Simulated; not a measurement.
# Simulated STM of Pd(110)-(1x2)-I, longbridge site, part 3 of 3

What would an STM show on Pd(110)-(1x2)-I, longbridge site at several biases?

Plane-wave DFT, r2SCAN, built-in PAW (the session's first sound run).

So far, work function, upper face (eV): step 2 (relaxation) 4.32.

## 3. Images and spectra (continued)

Level of this step: plane-wave DFT, r2SCAN, built-in PAW; Tersoff-Hamann images.

Band density in the ca plane at fractional y = 0.000, with atoms of Pd and I within 0.2 Å of it.

Ten steps, logarithmic in the rise over the least value, from '0' (0.0 Å⁻³) to '9' (1.8 Å⁻³), each cell a mean:
```
25799973147887422578874210000000000000000000
23678752125775311356753100000000000000000000
12344320012443100123432100000000000000000000
01122100111111111011111000000000000000000000
00010011110000111110000000000000000000000000
00010011110000111110000000000000000000000000
01122100111111111001111000000000000000000000
12344420012443100123432100000000000000000000
23678752135775311357753200000000000000000000
25799973147887522578874210000000000000000000
25899973147888522689874210000000000000000000
24789863135786412588763111100000000000000000
13566531013553200356531111110000000000000000
11233210011221100022211122221000000000000000
01111001110000111000012211121000000000000000
00010011111001111100012112121000000000000000
01111001110000111000011211121000000000000000
11233210011221100123211122221000000000000000
13566531013553200356531111110000000000000000
24789863135786412588863111100000000000000000
25899974147888522689874210000000000000000000
```
Columns run along c (16.0 Å, from fractional 0.29 to 0.94 of the cell), rows up along a (7.8 Å). Atoms in or near the plane, at fractional coordinates: Pd at (0.35, 0.00), Pd at (0.35, 0.50), Pd at (0.46, 0.00), Pd at (0.46, 0.50), Pd at (0.57, 0.01), Pd at (0.57, 0.49), I at (0.65, 0.25).

Band density in the ca plane at fractional y = 0.000, with atoms of Pd and I within 0.2 Å of it.

Values in Å⁻³, 11 rows by 16 columns, each cell a mean:
```
0.2 1.9 0.5 0.3 1.3 0.1 0.5 1.2 0.1 0.0 0.0 0.0 0.0 0.0 0.0 0.0
0.0 0.2 0.1 0.1 0.2 0.0 0.1 0.1 0.0 0.0 0.0 0.0 0.0 0.0 0.0 0.0
0.0 0.0 0.0 0.0 0.0 0.0 0.0 0.0 0.0 0.0 0.0 0.0 0.0 0.0 0.0 0.0
0.0 0.1 0.0 0.0 0.1 0.0 0.0 0.1 0.0 0.0 0.0 0.0 0.0 0.0 0.0 0.0
0.2 1.4 0.3 0.2 1.0 0.1 0.4 0.9 0.1 0.0 0.0 0.0 0.0 0.0 0.0 0.0
0.3 2.6 0.7 0.4 1.7 0.2 1.1 1.7 0.1 0.0 0.0 0.0 0.0 0.0 0.0 0.0
0.1 0.8 0.2 0.1 0.5 0.1 0.4 0.5 0.0 0.0 0.0 0.0 0.0 0.0 0.0 0.0
0.0 0.0 0.0 0.0 0.0 0.0 0.0 0.0 0.0 0.1 0.0 0.0 0.0 0.0 0.0 0.0
0.0 0.0 0.0 0.0 0.0 0.0 0.0 0.0 0.0 0.1 0.0 0.0 0.0 0.0 0.0 0.0
0.1 0.5 0.1 0.1 0.3 0.0 0.2 0.3 0.0 0.1 0.0 0.0 0.0 0.0 0.0 0.0
0.3 2.4 0.7 0.3 1.5 0.2 1.0 1.6 0.1 0.0 0.0 0.0 0.0 0.0 0.0 0.0
```
Columns run along c (16.0 Å, from fractional 0.29 to 0.94 of the cell), rows up along a (7.8 Å). Atoms in or near the plane, at fractional coordinates: Pd at (0.35, 0.00), Pd at (0.35, 0.50), Pd at (0.46, 0.00), Pd at (0.46, 0.50), Pd at (0.57, 0.01), Pd at (0.57, 0.49), I at (0.65, 0.25).

By hand: a state at energy E under a flat barrier decays with κ = 0.512 √(barrier in eV) Å⁻¹. For the window at +0.3 V the mean barrier is 4.27 − (+0.15) = 4.12 eV, so κ = 1.04 Å⁻¹ for states at the zone centre; the fit gives 1.24 Å⁻¹. It is larger, as for states with momentum along the surface, which decay faster.

Over the biases and setpoints the corrugation runs from 1.2 to 2.1 Å.

## 4. A changed input

A run with a changed input: it repeats the earlier run that gave the images with kpoints.mp_grid.grid from [8, 22, 1] to [2, 6, 1]; its output block differs too.

input.yaml reads:

```yaml
crystal:
  lattice:
    - [7.78, 0.0, 0.0]
    - [0.0, 2.7506453788, 0.0]
    - [0.0, 0.0, 24.5639373585]
  atoms:
    - { symbol: Pd, position: [0.0, 0.0, 0.3460357302] }
    - { symbol: Pd, position: [0.5, 0.0, 0.3460357302] }
    - { symbol: Pd, position: [0.25, 0.5, 0.402025235] }
    - { symbol: Pd, position: [0.75, 0.5, 0.402025235] }
    - { symbol: Pd, position: [-0.0045266078, 0.0, 0.4586588594] }
    - { symbol: Pd, position: [0.5045266078, 0.0, 0.4586588594] }
    - { symbol: Pd, position: [0.25, 0.5, 0.5131799931] }
    - { symbol: Pd, position: [0.75, 0.5, 0.5194439767] }
    - { symbol: Pd, position: [0.0055647381, 0.0, 0.5715463396] }
    - { symbol: Pd, position: [0.4944352619, 0.0, 0.5715463396] }
    - { symbol: I, position: [0.25, 0.0, 0.6512670845] }
kpoints:
  mp_grid: { grid: [2, 6, 1] }
hamiltonian:
  xc: r2scan
scf:
  occupations: { method: fermi_dirac, width: 0.05 }
  convergence: { dr2_threshold: 1.0e-09 }
  n_extra_bands: 23
efield:
  axis: 3
  dipole_correction: true
  ramp_position: 0.97
  ramp_width: 0.06
output:
  band_densities: [{ e_range: [-1.0, 0] }, { e_range: [0, 1.0] }]
  write_potential: true
  write_density: true
  volumetric_format: npy
```

Command:

```sh
$ dft run input.yaml --threads 4 --pin off --max-ram 12288MiB --backend cpu --events-out ev --progress --plain --runs-dir out
```

Numbers of over 12 decimals in the logs are rounded to 6 here.

The log of the run:

```text
[...]
Crystal: 11 atoms, lattice volume = 525.669 Å³
Basis set: ecut = 500 eV, 13179 PW (Γ), exchange–correlation on 240×96×720 points (64 copies of the dense FFT grid, shifted against one another)
Bands: 122, of which v1, the nominal top of the filled ones, is band 99 counted from 1 (98 counted from 0)
Symmetry: 4 space group operations
[...]
k-points: 8 of 12
[...]
SCF iter   1: F=—  HF=-77380.929549 eV  |F-HF|=—  |Δ(HF+E_count)|=         —  Δρ=1.22e-2  dr2=1.32e0  dr2_τ=1.05e-1  ethr=1.77e-3  p=0.064 e·Å  D=2.20e-2 V/Å  ΔV_dip=-0.54 eV  dr2_dipole=2.70e-1  V_vac-E_F(+/−)=4.36/4.90 eV  ⟨swp⟩=8.2  Hψ=4492  notcnv=0  defer=54
[...]
SCF iter  21: F=-77381.040535 eV  HF=-77381.040535 eV  |F-HF|=6.84e-10  |Δ(HF+E_count)|=  2.91e-11  Δρ=1.06e-7  dr2=2.37e-10  dr2_τ=3.87e-12  ethr=1.00e-12  p=0.069 e·Å  D=2.38e-2 V/Å  ΔV_dip=-0.58 eV  dr2_dipole=3.16e-12  V_vac-E_F(+/−)=4.24/4.83 eV  ⟨swp⟩=1.0  Hψ=1875  notcnv=0
SCF 1 converged in 21 iterations: F = -77381.040535 eV  dr2 = 2.37e-10
[...]
SCF converged after 21 iterations
[...]
Free energy (F): -77381.040535 eV
[...]
Internal energy: -77380.868689 eV  (E = F + TS)
E sigma→0 (E₀):  -77380.954612 eV
Entropy (-TS):   -0.171846 eV (-15.622 meV/atom)
Fermi energy:    3.083542 eV
Dipole field:    D = 0.023813 V/Å  (p = 0.069177 e·Å, saw-weighted, corrected)
Work function:   Φ+ = 4.2445 eV   Φ− = 4.8294 eV
[...]
--- Band table (eV; the first three rows and the last of 8) ---
  k-point 0: bands = [... 95 lower, 2.8591, 2.8773, 2.9366, 2.9721, 3.0124, 3.1426, 3.2914, 3.4095, ... 19 higher]
  k-point 1: bands = [... 95 lower, 2.5407, 2.7209, 2.7343, 2.9538, 3.0767, 3.2775, 3.4876, 3.6969, ... 19 higher]
  k-point 2: bands = [... 95 lower, 2.7619, 2.8826, 2.9120, 3.0803, 3.2038, 3.2344, 4.6457, 4.9406, ... 19 higher]
  k-point 7: bands = [... 95 lower, 3.2048, 3.2215, 3.4081, 3.5529, 5.6503, 5.7404, 6.0139, 6.1196, ... 19 higher]
--- Band densities, each state counted as filled ---
  window                                       electrons  max residual (eV)  cut levels
  e_range: [-1, 0]                             24.166667             9.3e-7           0
  e_range: [0, 1]                               5.833333             9.4e-5           0
```

It took 77 s on 4 threads of Arm Neoverse V1, shared host; peak memory 2.7 GiB.

```csv
quantity,this run,earlier run,difference
"work function, upper face (eV)",4.245,4.266,-0.021
"work function, lower face (eV)",4.829,4.833,-0.0034
dipole along the normal (e·Å),0.06918,0.06706,0.0021
decay constant at -1 V (Å⁻¹),1.246,1.246,1.2e-4
decay constant at +1 V (Å⁻¹),1.204,1.119,0.085
```

What moves beyond 0.01 in its unit (for the dipole 0.5 % and 5e-5 e·Å): decay constant at +1 V (+0.0848 Å⁻¹), dipole along the normal (+0.00212 e·Å) and work function, upper face (-0.0214 eV).

The change shows in the results, which are not taken further.

## 5. A changed input: kpoints.mp_grid.shift = [0.5, 0.5, 0.0]

Another changed input: it repeats the earlier run that gave the images with kpoints.mp_grid.shift to [0.5, 0.5, 0.0]; its output block differs too.

input.yaml, as its differences from that of step 4:

```diff
@@ -18,3 +18,3 @@
 kpoints:
-  mp_grid: { grid: [2, 6, 1] }
+  mp_grid: { grid: [8, 22, 1], shift: [0.5, 0.5, 0.0] }
 hamiltonian:
```

The log of the run:

```text
[...]
Crystal: 11 atoms, lattice volume = 525.669 Å³
Basis set: ecut = 500 eV, 13179 PW (Γ), exchange–correlation on 240×96×720 points (64 copies of the dense FFT grid, shifted against one another)
Bands: 122, of which v1, the nominal top of the filled ones, is band 99 counted from 1 (98 counted from 0)
Symmetry: 4 space group operations
[...]
k-points: 44 of 176
[...]
SCF iter   1: F=—  HF=-77381.169041 eV  |F-HF|=—  |Δ(HF+E_count)|=         —  Δρ=1.26e-2  dr2=1.34e0  dr2_τ=1.08e-1  ethr=1.77e-3  p=0.064 e·Å  D=2.20e-2 V/Å  ΔV_dip=-0.54 eV  dr2_dipole=2.30e-1  V_vac-E_F(+/−)=4.38/4.92 eV  ⟨swp⟩=8.1  Hψ=24429  notcnv=0  defer=321
[...]
SCF iter  20: F=-77381.259319 eV  HF=-77381.259319 eV  |F-HF|=4.37e-10  |Δ(HF+E_count)|=  2.62e-10  Δρ=1.88e-7  dr2=5.33e-10  dr2_τ=1.31e-11  ethr=1.00e-12  p=0.075 e·Å  D=2.57e-2 V/Å  ΔV_dip=-0.63 eV  dr2_dipole=3.26e-12  V_vac-E_F(+/−)=4.20/4.83 eV  ⟨swp⟩=5.5  Hψ=13809  notcnv=0
SCF 1 converged in 20 iterations: F = -77381.259319 eV  dr2 = 5.33e-10
[...]
SCF converged after 20 iterations
[...]
Free energy (F): -77381.259319 eV
[...]
Internal energy: -77381.078333 eV  (E = F + TS)
E sigma→0 (E₀):  -77381.168826 eV
Entropy (-TS):   -0.180987 eV (-16.453 meV/atom)
Fermi energy:    3.105277 eV
Dipole field:    D = 0.025717 V/Å  (p = 0.074708 e·Å, saw-weighted, corrected)
Work function:   Φ+ = 4.1987 eV   Φ− = 4.8304 eV
[...]
--- Band table (eV; the first three rows and the last of 44) ---
  k-point 0: bands = [... 95 lower, 2.8327, 2.9204, 2.9670, 2.9985, 3.0715, 3.1503, 3.2980, 3.3670, ... 19 higher]
  k-point 1: bands = [... 95 lower, 2.7685, 2.8193, 2.8674, 2.9836, 3.1036, 3.1791, 3.2719, 3.6844, ... 19 higher]
  k-point 2: bands = [... 95 lower, 2.6567, 2.7444, 2.7839, 3.0241, 3.1239, 3.2287, 3.5033, 3.9761, ... 19 higher]
  k-point 43: bands = [... 95 lower, 3.2203, 3.2439, 3.3986, 3.5326, 5.3284, 5.4580, 6.3382, 6.3700, ... 19 higher]
--- Band densities, each state counted as filled ---
  window                                       electrons  max residual (eV)  cut levels
  e_range: [-1, 0]                             23.090909             3.4e-6           0
  e_range: [0, 1]                               6.136364             4.9e-4           0
```

The job ended after 6.9 min (4 threads; peak memory 4.9 GiB; 27 min of CPU time).

This step gave:

```
energy at zero smearing        : -77381.1688 eV
work function, upper face      : 4.199 eV
work function, lower face      : 4.830 eV
dipole along the normal        : 0.07471 e·Å
decay constant at -1 V         : 1.238 Å⁻¹
decay constant at +1 V         : 1.098 Å⁻¹
step between the vacuum levels : -0.6317 eV
```

```csv
quantity,this run,earlier run,difference
"work function, upper face (eV)",4.199,4.266,-0.067
"work function, lower face (eV)",4.830,4.833,-0.0025
dipole along the normal (e·Å),0.07471,0.06706,0.0076
decay constant at -1 V (Å⁻¹),1.238,1.246,-0.0077
decay constant at +1 V (Å⁻¹),1.098,1.119,-0.022
```

What moves beyond 0.01 in its unit (for the dipole 0.5 % and 5e-5 e·Å): dipole along the normal (+0.00765 e·Å), work function, upper face (-0.0671 eV) and decay constant at +1 V (-0.0217 Å⁻¹).

## 6. Summary of results

```
work function                                                       : 4.27 eV
filled states, sample bias -0.3 V, setpoint the mean density at 4 Å : corrugation 2.1 Å, highest over I
filled states, sample bias -1 V, setpoint the mean density at 4 Å   : corrugation 1.6 Å, highest over I
filled states, sample bias -2 V, setpoint the mean density at 4 Å   : corrugation 1.6 Å, highest over I
empty states, sample bias +0.3 V, setpoint the mean density at 4 Å  : corrugation 1.9 Å, highest over I
empty states, sample bias +1 V, setpoint the mean density at 4 Å    : corrugation 1.2 Å, highest over I
empty states, sample bias +2 V, setpoint the mean density at 4 Å    : corrugation 1.5 Å, highest over I
```

The bright spots lie over I in the filled states and over I in the empty states, with corrugations from 1.2 to 2.1 Å. Between 3 and 5 Å the density falls as exp(−2κz) with κ from 0.98 to 1.28 Å⁻¹, so the current drops by a factor of 7.1 to 13 per ångström. The Tersoff-Hamann model takes an s-wave tip and leaves out forces between tip and sample. Images nearer than 3 Å are at the edge of what it can describe. The in-plane cell was held at the value typed in, not relaxed. Spin-orbit coupling is left out, which matters for the bands of elements this heavy.

[Logs are printed without paths, hosts, clocks, repeated set-up lines and the standing remarks that a program may print on its own settings, such as how far it seeks lower states.]

[Hosts, paths, dates, database ids (printed as entryN), source tags and the programs' standing remarks are cut or masked in the printed files.]
